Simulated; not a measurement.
# What other settings do to the phonons of BeTe (model cell, started as NiAs type), part 3 of 3

Which inputs matter for the phonons of BeTe (model cell, started as NiAs type), and which break the run?

DFT PBEsol, scalar-relativistic, plane waves, PAW; PAW set soft_1.

So far, highest frequency on the path or at a solved wavevector (cm⁻¹): step 3 (phonons on a q mesh) 400.

The structure was built from a prototype and need not be the compound's stable phase.

### 6. Test: SCF threshold 1e-07 eV

The change under test: SCF threshold 1e-07 eV. Left out, the threshold of a response run is 1e-10 eV or tighter, since second derivatives need a tighter ground state than energies do; the typed value is looser. Against the base run the input also has a 2×2×2 q mesh.

input.yaml reads:

```yaml
crystal:
  lattice:
    - [3.8041549245, 3.0095e-06, 0.0]
    - [-1.9020800686, 3.2944932997, 0.0]
    - [0.0, 0.0, 5.9705706209]
  atoms:
    - { symbol: Be, position: [0.0, 0.0, 0.0] }
    - { symbol: Be, position: [0.0, 0.0, 0.5] }
    - { symbol: Te, position: [0.3333333333, 0.6666666667, 0.25] }
    - { symbol: Te, position: [0.6666666667, 0.3333333333, 0.75] }
kpoints:
  mp_grid: { grid: [12, 12, 8] }
hamiltonian:
  xc: pbesol
  pseudopotentials: { kind: paw, paw: { folder: soft_1 }, xc_functional: pbe }
scf:
  occupations: { method: methfessel_paxton, width: 0.2 }
  convergence: { dr2_threshold: 1.0e-07 }
output:
  eigenvalues: true
phonons:
  method: dfpt
  qmesh: [2, 2, 2]
  temperatures: { t_max: 1000, t_step: 50 }
  qpath:
    path:
      - [[0.0, 0.0, 0.0], [0.5, 0.0, 0.0], [0.33333333, 0.33333333, 0.0], [0.0, 0.0, 0.0], [0.0, 0.0, 0.5], [0.5, 0.0, 0.5], [0.33333333, 0.33333333, 0.5], [0.0, 0.0, 0.5]]
      - [[0.5, 0.0, 0.5], [0.5, 0.0, 0.0]]
      - [[0.33333333, 0.33333333, 0.5], [0.33333333, 0.33333333, 0.0]]
    npoints: 10
```

Command:

```console
$ dft run input.yaml --threads 4 --pin off --max-ram 10240MiB --backend cpu --events-out ev --progress --plain --runs-dir out
```

Numbers of over 12 decimals in the logs are rounded to 6 here.

What it wrote:

```text
Warning: phonons: the dynamical matrix that this run interpolates holds no multipole term above the dipole-dipole one, and a site of this crystal is no centre of inversion, so its interpolated transverse optical and acoustic branches and sound speeds can stay off near Gamma, and the density of states and the thermodynamics with them. What a run solves at a wave vector of phonons.qpoints, Gamma apart, where the deck admits one, is free of this, and under fd what a larger phonons.supercell samples
Engine: dft, aarch64-unknown-linux-gnu
Pseudopotentials: kind: paw
Pseudopotential: Be, paw, valence charge 2, recommended cutoff 420 eV (normal), soft_1/Be.paw
Pseudopotential: Te, paw, valence charge 16, recommended cutoff 420 eV (normal), soft_1/Te.paw
Functional definition: PBEsol
  exchange = pbesol_x
  correlation = pbesol_c
Crystal: 4 atoms, lattice volume = 74.828 Å³
Basis set: ecut = 420 eV, 1459 PW (Γ), exchange–correlation on 54×54×80 points (8 copies of the dense FFT grid, shifted against one another)
Bands: 22, of which v1, the nominal top of the filled ones, is band 18 counted from 1 (17 counted from 0)
Symmetry: 24 space group operations
k-points: 95 of 1152
Non-local potential: Be, projectors of the file, l = 0: 2, l = 1: 2, l = 2: 1
Non-local potential: Te, projectors of the file, l = 0: 2, l = 1: 2, l = 2: 2, l = 3: 1
PAW form: soft (Blöchl's): semilocal exchange-correlation on the pseudo side does not see the compensation charge
PAW frozen core: Be, regenerated for the run's functional, and the local potential with it (the file was generated under x = pbe(κ = 0.804, μ = 0.219515), c = pbe(β = 0.066725))
PAW frozen core: Te, regenerated for the run's functional, and the local potential with it (the file was generated under x = pbe(κ = 0.804, μ = 0.219515), c = pbe(β = 0.066725))
PAW one-centre angular grid: Be, 110 points (default); XC on 64 Gauss nodes
PAW one-centre angular grid: Te, 590 points (default); XC on 64 Gauss nodes
Initial density: superposition of atomic densities (chi_scale 0.1, normalization cell, long waves kept (reshape's long-wave potential 0.00 eV rms))
Initial wavefunctions: pseudopotential atomic-orbital guess
Functional: x = pbesol(κ = 0.804, μ = 0.123457), c = pbesol(β = 0.046)
SCF iter   1: F=—  HF=-13983.629947 eV  |F-HF|=—  |Δ(HF+E_count)|=         —  Δρ=1.83e-2  dr2=2.05e-1  ethr=3.10e-3  ⟨swp⟩=6.4  Hψ=10515  notcnv=0
preconditioner: auto → Kerker (q_TF=auto, 2.415 Å⁻¹)  [metal: Δε(μ)=0.069 eV  Ē_g=8.395 eV  σ=0.200 eV  W_gap=0.27  n_scr=22 (ndim 8)  ℏωp=17.2 eV  f_vac=0.000  D(μ)=0.71/eV (n_scr^D=2)]
SCF iter   2: F=—  HF=-13983.607744 eV  |F-HF|=—  |Δ(HF+E_count)|=   2.22e-2  S|Δr|=    0.00e0  Δρ=1.15e-2  dr2=9.05e-2  ethr=5.70e-4  ⟨swp⟩=1.0  Hψ=2850  notcnv=0
SCF iter   3: F=—  HF=-13983.591328 eV  |F-HF|=—  |Δ(HF+E_count)|=   1.64e-2  S|Δr|=    0.00e0  Δρ=1.86e-3  dr2=4.40e-3  ethr=2.51e-4  ⟨swp⟩=2.1  Hψ=2425  notcnv=0
SCF iter   4: F=—  HF=-13983.591113 eV  |F-HF|=—  |Δ(HF+E_count)|=   2.15e-4  S|Δr|=    0.00e0  Δρ=4.79e-4  dr2=2.10e-4  ethr=1.22e-5  ⟨swp⟩=2.0  Hψ=2823  notcnv=0
SCF iter   5: F=—  HF=-13983.591157 eV  |F-HF|=—  |Δ(HF+E_count)|=   4.39e-5  S|Δr|=    0.00e0  Δρ=1.19e-4  dr2=1.02e-5  ethr=5.85e-7  ⟨swp⟩=2.9  Hψ=3921  notcnv=0
SCF iter   6: F=—  HF=-13983.591156 eV  |F-HF|=—  |Δ(HF+E_count)|=   1.40e-6  S|Δr|=    0.00e0  Δρ=3.30e-5  dr2=8.96e-7  ethr=2.84e-8  ⟨swp⟩=2.0  Hψ=3794  notcnv=0
SCF iter   7: F=-13983.591155 eV  HF=-13983.591155 eV  |F-HF|=5.35e-9  |Δ(HF+E_count)|=   6.73e-7  S|Δr|=    0.00e0  Δρ=7.43e-6  dr2=3.34e-8  ethr=2.78e-10  ⟨swp⟩=11.6  Hψ=17311  notcnv=0
SCF 1 converged in 7 iterations: F = -13983.591155 eV  dr2 = 3.34e-8
  Residual-converged pass: ⟨swp⟩=1.0  Hψ=2471  notcnv=0  max |occ|·‖R‖ = 7.0e-9 eV (tolerance 1.0e-8 eV)  dr2=3.34e-8  dr2_onsite=2.34e-9  max |Δocc| = 1.1e-10
[...]
eigensolver tolerance schedule: the retry pair's looser diagonalisation over-reported the residual by 2934.17 of it (diagonalisation noise at 0.38 of the residual, at the tolerance the schedule requests for it); recorded, not acted on — ethr = c·dr2/N_el stays at c = 1.0e-1
[...]
SCF 2 converged in 3 iterations: F = -13983.591155 eV  dr2 = 8.98e-10
phonons: the bands overlap, so this run is a metal and interpolates without the dipole-dipole term. If the crystal is really an insulator or semiconductor, its LO-TO splitting is missing
NSCF: frozen V_eff on 95 k-points
WARN: eigensolver did not converge in 2 slots of this pass, the one above among them; of largest residual over every band (k=76): 1 band(s) unlocked (lowest unlocked band 21, counted from 0; max residual 2.80e-6 eV among the unlocked bands, 2.80e-6 eV over every band); of lowest unlocked band (k=76): band 21
NSCF: frozen V_eff on 580 k-points
DFPT response loops at q = (0, 0, 0) (fractional): preconditioner auto → Kerker (q_TF=auto, 2.415 Å⁻¹) (partly filled bands, converged f_vac=0.000); β = 1.00, the filter's whole step (`scf.mixing.beta` (0.50) is not read by the response loops under this deck's `scf.mixing.preconditioner`; to damp them name `kerker` or `kerker_dos`, under which they read `scf.mixing.beta`, and type it under 1.00, their step now; both keys bind the ground state too); Broyden in place of MSR1
NSCF: frozen V_eff on 1160 k-points
DFPT response loops at q = (0, 0, -0.5) (fractional): mixed as the last ones told, above
NSCF: frozen V_eff on 1160 k-points
DFPT response loops at q = (0, -0.5, 0) (fractional): mixed as the last ones told, above
```

Elapsed: 4 min, on 4 threads of Arm Neoverse V1, shared host; peak memory 2.4 GiB.

The run was cut off at the time limit after its SCF cycle had converged; no result of it is taken.

The program's message: “Warning:”

### 7. Results

```yaml
highest_optical_mode_at_the_zone_centre_no_lo_to_term_base: 379 cm⁻¹
lowest_optical_zone_centre_mode_base: -178 cm⁻¹
highest_optical_mode_at_the_zone_centre_no_lo_to_term_a_typed_displacement_of_0p3_a: 379 cm⁻¹
lowest_optical_zone_centre_mode_a_typed_displacement_of_0p3_a: -178 cm⁻¹
```

What this shows: With finite displacements and a typed displacement of 0.3 Å in place of linear response, the modes at Γ move by up to 0.1 cm⁻¹. The program judged the typed step too long and went on with 0.009375 Å, as its log says. With response accuracy low the run was stopped at its time limit after 240 s, which says nothing on the setting. With SCF threshold 1e-07 eV the run was stopped at its time limit after 240 s, which says nothing on the setting. The base run itself has imaginary modes: it ran to its end, but the structure is not a minimum. With no gap, or one that is small against the smearing, the frequencies hang on the k mesh and the smearing, most of all near Kohn anomalies. Spin-orbit coupling is left out, which can matter for the heavy elements here. The PAW files were made for PBE and serve the other functionals too. A phonon run warned that its eigensolver left some bands unconverged in a pass. The starting cell was built on a prototype and not taken from a measurement, so the phase need not exist. These are harmonic frequencies at zero temperature: anharmonic shifts, linewidths and thermal expansion are left out.

[Logs are printed without paths, hosts, clocks, repeated set-up lines and the standing remarks that a program may print on its own settings, such as how far it seeks lower states.]

[Hosts, paths, dates, database ids (printed as entryN), source tags and the programs' standing remarks are cut or masked in the printed files.]
